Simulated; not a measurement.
## AlAs monolayer: optical mode 1 A1 to A' against strain, fitted and tested on a withheld row

System: AlAs monolayer, 1 Al and 1 As in the cell.

Method: DFT PBEsol, scalar-relativistic, plane waves, PAW; PAW set soft_1. Settings shared by all rows: cutoff 420 eV, 9×9×1 k-mesh. The width is clamped, so the contraction across the strain that a free sheet shows is left out. These are harmonic frequencies at zero temperature: anharmonic shifts, linewidths and thermal expansion are left out. The starting cell was built on a prototype and not taken from a measurement. The PAW files were made for PBE; the program adapts parts of them to the functional of the run, but their partial waves stay those of PBE, an approximation that was not tested in this session. Only the zone centre was solved, so an instability at another wavevector cannot show here. In a sheet the LO-TO splitting vanishes at the zone centre, so no such term is missing here.

Optical modes are counted from below at rest and tracked from member to member by their patterns, and modes that stay within 0.3 cm⁻¹ of each other stand once; the cell is clamped and the atoms are relaxed.

Results; the value marked ? is withheld:

```csv
strain (%),optical mode 1 A1 to A' (cm⁻¹)
-3,154.07
-2,145.89
-1,137.60
0,129.89
1,122.27
2,?
3,107.66
4,101.21
5,95.45
```

Q: Fit the rows given and predict the optical mode 1 A1 to A' at strain = 2 %.

**Law.** A mode that keeps its pattern shifts smoothly with strain, linearly at first; a cubic holds the slope and its change. In symbols, ω = c0 + c1 x + c2 x² + c3 x³, x in %, with optical mode 1 A1 to A' in cm⁻¹.

**Fit.** Least squares on 8 rows gives c0 = 129.828, c1 = -7.8508, c2 = 0.11774 and c3 = 0.015028.

```csv
strain (%),computed,fit,computed − fit
-3,154.07,154.034,0.036
-2,145.89,145.880,0.010
-1,137.60,137.782,-0.182
0,129.89,129.828,0.062
1,122.27,122.110,0.160
3,107.66,107.741,-0.081
4,101.21,101.270,-0.060
5,95.45,95.396,0.054
```

At zero strain the mode shifts by -7.85 cm⁻¹, or -6.05 %, for each percent of strain.

**Prediction.** At strain = 2 % the law predicts 114.718 cm⁻¹. The computed value is 114.66 cm⁻¹, 0.058 below the prediction (0.1 % of it). The row lies between fitted rows, so this is an interpolation. The miss is smaller than the rms residual of the fit, 0.098.

Measured cost of this study's runs, whether or not they are used above (PBEsol, AlAs, 2 atoms, k-mesh 9×9×1, cutoff 420 eV), all on 4 threads of Arm Neoverse V1, shared host:

| run | runs | wall time |
| --- | --- | --- |
| cell relaxation | 2 | 5.5 to 13 s each |
| DFPT phonons | 9 | 16 to 23 s each |
| relaxation of atoms | 8 | 13 to 15 s each |

[Logs are printed without paths, hosts, clocks, repeated set-up lines and the standing remarks that a program may print on its own settings, such as how far it seeks lower states.]

[Hosts, paths, dates, database ids (printed as entryN), source tags and the programs' standing remarks are cut or masked in the printed files.]
